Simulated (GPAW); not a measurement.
**Near-edge structure at the O K edge of wurtzite (ZnO)₁₋ₓ(CdO)ₓ at x = 0.125**

Aim: the O K edge in wurtzite (ZnO)₁₋ₓ(CdO)ₓ at x = 0.125, one member of a composition series.

Main program and level: GPAW 26.7.0; X-ray absorption from dipole matrix elements to empty bands, plane-wave PAW LDA.

### Step 1. Starting point

The cell holds 16 atoms: 7 Zn, 8 O and 1 Cd. Cell: a = 6.603 Å, b = 5.718 Å, c = 5.289 Å, α = 90.0°, β = 90.0°, γ = 90.0°. 16-atom wurtzite cell, 1 of 8 Zn sites taken by Cd at random, lattice constants typed for the ends and interpolated (Vegard).

Coordinates:

```xyz
16
Lattice="6.6025 0.0000 0.0000 0.0000 5.7179 0.0000 0.0000 0.0000 5.2886" Properties=species:S:1:pos:R:3 pbc="T T T"
Zn    6.5920    5.7144    5.2804
O     6.5878    1.9055    0.6215
Zn    6.5973    1.9147    2.6537
O     6.5933    5.7156    3.2623
Zn    1.6564    2.8791    5.2747
O     1.6460    4.7816    0.6491
Zn    1.6568    4.7542    2.6515
O     1.6683    2.8643    3.2671
Zn    3.2794    5.7147    5.2881
O     3.2683    1.9087    0.6372
Cd    3.3022    1.8993    2.6356
O     3.2746    5.7106    3.2639
Zn    4.9526    2.8614    5.2818
O     4.9866    4.7735    0.6329
Zn    4.9377    4.7819    2.6407
O     4.9639    2.8319    3.2853
```

### Step 2. Relaxation

Bond lengths around the absorber set the edge shape, so the atoms are relaxed before any spectrum.

File relax.py:

```python
import numpy as np
from ase import Atoms
from ase.parallel import parprint, paropen
from gpaw import GPAW, PW, FermiDirac, Mixer, MixerDif, setup_paths
from ase.optimize import BFGS

atoms = Atoms('ZnOZnOZnOZnOZnOCdOZnOZnO',
    cell=[[6.6025, 0, 0],
     [0, 5.717933, 0],
     [0, 0, 5.288625]],
    scaled_positions=[[0.998415, 0.999383, 0.998442],
     [0.997776, 0.333243, 0.117525],
     [0.99921, 0.334856, 0.501772],
     [0.998612, 0.999586, 0.61686],
     [0.250877, 0.503518, 0.99736],
     [0.249303, 0.836251, 0.122741],
     [0.250939, 0.831463, 0.501357],
     [0.252673, 0.500941, 0.617764],
     [0.496684, 0.999435, 0.999895],
     [0.495013, 0.333808, 0.120484],
     [0.500138, 0.332173, 0.498345],
     [0.495964, 0.998712, 0.617149],
     [0.750107, 0.500417, 0.998703],
     [0.755258, 0.834834, 0.119671],
     [0.747853, 0.836294, 0.499322],
     [0.751827, 0.495267, 0.621206]],
    pbc=True)
atoms.calc = GPAW(legacy_gpaw=True, mode=PW(500, force_complex_dtype=True), xc='LDA', setups={},
    kpts={'size': (3, 3, 3), 'gamma': True}, occupations=FermiDirac(0.08),
    charge=0, mixer=Mixer(0.1, 5, 50), maxiter=150,
    convergence={'density': 0.0001, 'eigenstates': 1e-6}, txt='relax.txt')
steps = []
opt = BFGS(atoms, logfile='-')
opt.attach(lambda: steps.append([atoms.get_potential_energy(), float(np.linalg.norm(atoms.get_forces(), axis=1).max())]))
done = opt.run(fmax=0.05, steps=30)
out = dict(done=bool(done), steps=steps, frac=atoms.get_scaled_positions().tolist())
import json
with paropen('out.json', 'w') as f:
    json.dump(out, f)
```

Run with:

```
$ OMP_NUM_THREADS=1 mpirun -n 4 gpaw python relax.py
```

Numbers of over 12 decimals in the logs are rounded to 6 here.

The log of the run:

```text
Input parameters:
  convergence: {density: 0.0001,
                eigenstates: 1e-06}
  kpts: {gamma: True,
         size: (3, 3, 3)}
  maxiter: 150
  mixer: {backend: pulay,
          beta: 0.1,
          method: separate,
          nmaxold: 5,
          weight: 50}
  mode: {ecut: 500.0,
         force_complex_dtype: True,
         name: pw}
  occupations: {fixmagmom: False,
                name: fermi-dirac,
[...]
Forces in eV/Ang:
[...]
14 Zn    0.00871   -0.00225    0.02731
 15 O     0.00373    0.01602    0.00665
Step     Time          Energy          fmax
BFGS:    0 02:06:34      -81.406666        3.076343
BFGS:    1 02:06:59      -81.824745        2.135159
BFGS:    2 02:07:31      -82.323273        0.553623
BFGS:    3 02:07:57      -82.369607        0.283949
[...]
BFGS:    8 02:09:56      -82.400702        0.059530
BFGS:    9 02:10:15      -82.401340        0.042684
[key lines of the parts left out:]
Converged after 6 iterations.
Dipole moment: (0.664363, 9.644898, -7.486673) |e|*Ang
Free energy:    -82.401340
Fermi level: 3.73833
```

Run time: 4.5 min. Hardware: 4 MPI ranks of Arm Neoverse V2, shared host; peak memory 0.34 GiB.

In 9 steps the energy fell by 995 meV (energies extrapolated to zero smearing) and the largest force to 0.043 eV/Å. Atom 10 (O; the text counts from 1, the script from 0) is among those that moved most, by 0.21 Å.

### Step 3. The field without a hole

A plain self-consistent run shows whether there is a gap, which decides the set-up of the core-hole run.

File scf.py:

```python
import numpy as np
from ase import Atoms
from ase.parallel import parprint, paropen
from gpaw import GPAW, PW, FermiDirac, Mixer, MixerDif, setup_paths
from gpaw.test import gen
setup_paths.insert(0, '.')
gen('O', name='nch1s', xcname='LDA', corehole=(1, 0, 0), write_xml=True)
from gpaw.mpi import world
world.barrier()

atoms = Atoms('ZnOZnOZnOZnOZnOCdOZnOZnO',
    cell=[[6.6025, 0, 0],
     [0, 5.717933, 0],
     [0, 0, 5.288625]],
    scaled_positions=[[0.9992337, 0.0013362, 0.9984338],
     [0.9994337, 0.3316514, 0.1221671],
     [0.0000595, 0.3320667, 0.498164],
     [0.9991593, 0.0054792, 0.6206744],
     [0.242809, 0.50506, 0.9994242],
     [0.2472149, 0.8352655, 0.1223491],
     [0.2426024, 0.8337783, 0.4991387],
     [0.2294714, 0.5126525, 0.6273996],
     [0.4993259, 0.9918767, 0.0000747],
     [0.4990807, 0.3336881, 0.0811913],
     [0.5003115, 0.3324619, 0.50275],
     [0.4991144, 0.9677123, 0.6261982],
     [0.7553709, 0.5043217, 0.9999486],
     [0.7511069, 0.8350125, 0.1223034],
     [0.7554902, 0.8336513, 0.4991025],
     [0.7707865, 0.512937, 0.6279379]],
    pbc=True)
atoms.calc = calc = GPAW(legacy_gpaw=True, mode=PW(500, force_complex_dtype=True), xc='LDA', setups={1: 'nch1s'},
    kpts={'size': (3, 4, 4), 'gamma': True}, occupations=FermiDirac(0.05),
    charge=0, mixer=Mixer(0.1, 5, 50), maxiter=150,
    convergence={'density': 0.0001, 'eigenstates': 1e-6}, txt='scf.txt')
energy = atoms.get_potential_energy() + calc.get_reference_energy()
ef = calc.get_fermi_level()
out = dict(energy=energy, fermi=ef, forces=atoms.get_forces().tolist())
parprint(f'all-electron energy {energy:.4f} eV, Fermi level {ef:.4f} eV')
ev = np.array([[calc.get_eigenvalues(k, s) for k in range(len(calc.get_ibz_k_points()))] for s in range(calc.get_number_of_spins())])
out['homo'], out['lumo'], out['counts'] = ev[ev < ef].max(), ev[ev > ef].min(), sorted(set((ev < ef).sum((0, 2)).tolist()))
out['filled'] = (ev[:, 0] < ef).sum(1).tolist()
import json
with paropen('out.json', 'w') as f:
    json.dump(out, f)
```

Run with:

```
$ OMP_NUM_THREADS=1 mpirun -n 4 gpaw python scf.py
```

The log of the run:

```text
Input parameters:
  convergence: {density: 0.0001,
                eigenstates: 1e-06}
  kpts: {gamma: True,
         size: (3, 4, 4)}
  maxiter: 150
  mixer: {backend: pulay,
          beta: 0.1,
          method: separate,
          nmaxold: 5,
          weight: 50}
  mode: {ecut: 500.0,
         force_complex_dtype: True,
         name: pw}
  occupations: {fixmagmom: False,
                name: fermi-dirac,
                width: 0.05}
  setups: {1: nch1s}

Initialize ...

[... PAW data sets ...]

Reference energy: -509774.543125  # eV

Spin-paired calculation

[... convergence settings ...]
Symmetries present (total): 1
  [... symmetry matrices ...]

48 k-points: 3 x 4 x 4 Monkhorst-Pack grid + [0.000000,1/8,1/8]
26 k-points in the irreducible part of the Brillouin zone
       k-points in crystal coordinates                weights
   0:     0.00000000    0.00000000    0.00000000          1/48
   1:     0.00000000    0.00000000    0.25000000          2/48
   2:     0.00000000    0.00000000    0.50000000          1/48
   3:     0.00000000    0.25000000   -0.25000000          2/48
   4:     0.00000000    0.25000000    0.00000000          2/48
   5:     0.00000000    0.25000000    0.25000000          2/48
   6:     0.00000000    0.25000000    0.50000000          2/48
   7:     0.00000000    0.50000000    0.00000000          1/48
   8:     0.00000000    0.50000000    0.25000000          2/48
   9:     0.00000000    0.50000000    0.50000000          1/48
          ...
  25:     0.33333333    0.50000000    0.50000000          2/48

Wave functions: Plane wave expansion
  Cutoff energy: 500.000 eV
  Number of coefficients (min, max): 5046, 5086
  Pulay-stress correction: 0.000000 eV/Ang^3 (de/decut=0.000000)
  Using FFTW library
  Wavefunction extrapolation:
    Improved wavefunction reuse through dual PAW basis

Occupation numbers: Fermi-Dirac:
  width: 0.0500  # eV

Eigensolver
   Davidson(niter=2)

Densities:
  Coarse grid: 35*30*28 grid
  Fine grid: 70*60*56 grid
  Total Charge: 0.000000

Density mixing:
  Method: separate
  Backend: pulay
  Linear mixing parameter: 0.1
  old densities: 5
  Width of damping distribution: 1.1
  Damping of long wavelength oscillations: 50

[... Hamiltonian set-up ...]
Number of atoms: 16
Number of atomic orbitals: 104
Number of bands in calculation: 91
Number of valence electrons: 144
Bands to converge: occupied

... initialized

Initializing position-dependent things.

Density initialized from atomic densities
Creating initial wave functions:
  91 bands from LCAO basis set

Positions:
   0 Zn     6.597441    0.007640    5.280342    ( 0.0000,  0.0000,  0.0000)
   1 O      6.598761    1.896360    0.646096    ( 0.0000,  0.0000,  0.0000)
   2 Zn     0.000393    1.898735    2.634603    ( 0.0000,  0.0000,  0.0000)
   3 O      6.596949    0.031330    3.282514    ( 0.0000,  0.0000,  0.0000)
   4 Zn     1.603146    2.887899    5.285580    ( 0.0000,  0.0000,  0.0000)
   5 O      1.632236    4.775992    0.647059    ( 0.0000,  0.0000,  0.0000)
   6 Zn     1.601782    4.767488    2.639757    ( 0.0000,  0.0000,  0.0000)
[...]
13 O      4.959183    4.774546    0.646817    ( 0.0000,  0.0000,  0.0000)
  14 Zn     4.988124    4.766762    2.639566    ( 0.0000,  0.0000,  0.0000)
  15 O      5.089118    2.932939    3.320928    ( 0.0000,  0.0000,  0.0000)

Unit cell:
           periodic     x           y           z      points  spacing
  1. axis:    yes    6.602500    0.000000    0.000000    35     0.1886
  2. axis:    yes    0.000000    5.717933    0.000000    30     0.1906
  3. axis:    yes    0.000000    0.000000    5.288625    28     0.1889

  Lengths:   6.602500   5.717933   5.288625
  Angles:   90.000000  90.000000  90.000000

Effective grid spacing dv^(1/3) = 0.1894

iter:   1   -92.954147
iter:   2   -87.448666   -0.44  -1.00
iter:   3   -82.745298   -0.78  -1.12
iter:   4   -82.589634   -1.96  -1.47
iter:   5   -82.419717   -2.62  -1.71
iter:   6   -82.407631   -4.00  -2.75
iter:   7   -82.404105c  -3.67  -2.82
iter:   8   -82.406151c  -4.35  -2.99
iter:   9   -82.407219c  -3.67  -3.04
iter:  10   -82.404152c  -4.45  -3.16
iter:  11   -82.404087c  -5.17  -3.69
iter:  12   -82.404072c  -6.40c -4.14c

Converged after 12 iterations.

Dipole moment: (0.664357, 9.645847, -7.487604) |e|*Ang

Energy contributions relative to reference atoms: (reference = -509774.543125)

Kinetic:       +116.591738
Potential:      -98.253130
External:        +0.000000
XC:            -100.519515
Entropy (-ST):   -0.000452
Local:           -0.222939
SIC:             +0.000000
--------------------------
Free energy:    -82.404299
Extrapolated:   -82.404072

Showing only first 2 kpts
 Kpt  Band  Eigenvalues  Occupancy
  0    70      3.44734    1.99020
  0    71      3.46420    1.98629
  0    72      3.91290    0.03605
  0    73      8.11939    0.00000

  1    70      3.33308    1.99900
  1    71      3.35357    1.99849
  1    72      5.06933    0.00000
  1    73      7.71369    0.00000

Fermi level: 3.71300

Gap: 0.449 eV
Transition (v -> c):
  (s=0, k=0, n=71, [0.00, 0.00, 0.00]) -> (s=0, k=0, n=72, [0.00, 0.00, 0.00])
No difference between direct/indirect transitions

Forces in eV/Ang:
  0 Zn   -0.00310    0.02030    0.01026
  1 O    -0.00410    0.01567   -0.00927
  2 Zn   -0.00579    0.03145    0.00928
  3 O     0.00291   -0.00650    0.03934
  4 Zn    0.02258   -0.02687   -0.00963
  5 O    -0.01959   -0.01120   -0.01339
  6 Zn   -0.00168   -0.00473    0.02534
[...]
13 O     0.02384   -0.00839   -0.00861
 14 Zn    0.01548    0.00046    0.02783
 15 O     0.00429    0.01602    0.00922
Scalar-relativistic atomic LDA calculation for O (Oxygen, Z=8)
Core hole in 1s state (1s occupation: 2.0)
300 radial gridpoints.
|------------------------------------------------|
|------------------------------------------------|
[... the atom generator's iteration count ...]

Energy contributions:
-------------------------
Kinetic:      +74.266897
XC:            -7.772280
Potential:   -141.018865
-------------------------
Total:        -74.524248

state      eigenvalue         ekin         rmax
-----------------------------------------------
1s^2.0 :   -18.772897    28.821965        0.130
2s^2.0 :    -0.872866     3.204810        0.874
2p^4.0 :    -0.337925     2.553337        0.813
-----------------------------------------------
(units: Bohr and Hartree)

Generating PAW setup
Kinetic energy of the core from tauc = 57.689706
Cutoffs:
rc(s)=1.300
rc(p)=1.130
rc(d)=1.170
rc(vbar)=1.300
rc(comp)=1.260
rc(nct)=1.300

Kinetic energy of the core states: 57.643930
Charge: 0.0
Core electrons: 2.0
Valence electrons: 6.0
Pseudo-core charge: 0.000776
Shape function alpha=6.299
Pseudo-electron charge 5.666261
state    eigenvalue         norm
--------------------------------
2s(2) :    -0.872866     1.079797
*s    :     0.127134
2p(4) :    -0.337925     0.876472
*p    :     0.662075
*d    :     0.000000
--------------------------------

Diagonalizing with gridspacing h=0.050

state   all-electron     PAW
-------------------------------
2s:      -0.872866    -0.873954
2p:      -0.337925    -0.341740
*d:                    0.050276
*f:                    0.077289
-------------------------------
all-electron energy -509856.9472 eV, Fermi level 3.7130 eV
```

The job ended after 76 s (4 MPI ranks; peak memory 0.36 GiB; 5.1 min of CPU time).

The mesh shows a gap of 0.45 eV. The excited electron is kept all the same, so that all members of the series, with or without a gap, are treated alike.

### Step 4. Reference energy of the cell

The photon energy needs a difference of total energies, so the cell and mesh of the coming hole run are first run without a hole.

scf.py: that of step 3 with these lines changed.

```diff
@@ -32,3 +32,3 @@
 atoms.calc = calc = GPAW(legacy_gpaw=True, mode=PW(500, force_complex_dtype=True), xc='LDA', setups={1: 'nch1s'},
-    kpts={'size': (3, 4, 4), 'gamma': True}, occupations=FermiDirac(0.05),
+    kpts={'size': (3, 3, 3), 'gamma': True}, occupations=FermiDirac(0.02),
     charge=0, mixer=Mixer(0.1, 5, 50), maxiter=150,
```

The log of the run:

```text
Input parameters:
  convergence: {density: 0.0001,
                eigenstates: 1e-06}
  kpts: {gamma: True,
         size: (3, 3, 3)}
  maxiter: 150
  mixer: {backend: pulay,
          beta: 0.1,
          method: separate,
          nmaxold: 5,
          weight: 50}
  mode: {ecut: 500.0,
         force_complex_dtype: True,
         name: pw}
  occupations: {fixmagmom: False,
                name: fermi-dirac,
[...]
2s(2) :    -0.872866     1.079797
*s    :     0.127134
2p(4) :    -0.337925     0.876472
*p    :     0.662075
*d    :     0.000000
--------------------------------

Diagonalizing with gridspacing h=0.050

state   all-electron     PAW
-------------------------------
2s:      -0.872866    -0.873954
2p:      -0.337925    -0.341740
*d:                    0.050276
*f:                    0.077289
-------------------------------
all-electron energy -509856.9432 eV, Fermi level 3.6935 eV
[key lines of the parts left out:]
Converged after 12 iterations.
Dipole moment: (0.664325, 9.643516, -7.485698) |e|*Ang
Free energy:    -82.400106
Fermi level: 3.69354
```

Wall time 45 s (4 MPI ranks); peak memory 0.32 GiB.

Reference energy: -509856.943 eV with the cores included.

[end of part 1 of 3]

[Banner, clock and machine lines of the logs are left out without a mark of their own.]

[Logs are printed without paths, hosts, clocks, repeated set-up lines and the standing remarks that a program may print on its own settings, such as how far it seeks lower states.]

[Hosts, paths, dates, database ids (printed as entryN), source tags and the programs' standing remarks are cut or masked in the printed files.]

[Lists of maxima count a maximum above −3 eV only where it reaches 4 % of the highest in the window and stands out from its surroundings by 2 % of it (1.5 % where it reaches 55 %); shoulders and weaker maxima are passed over, and of the rest the first, up to two pre-edge ones and the few strongest are named.]
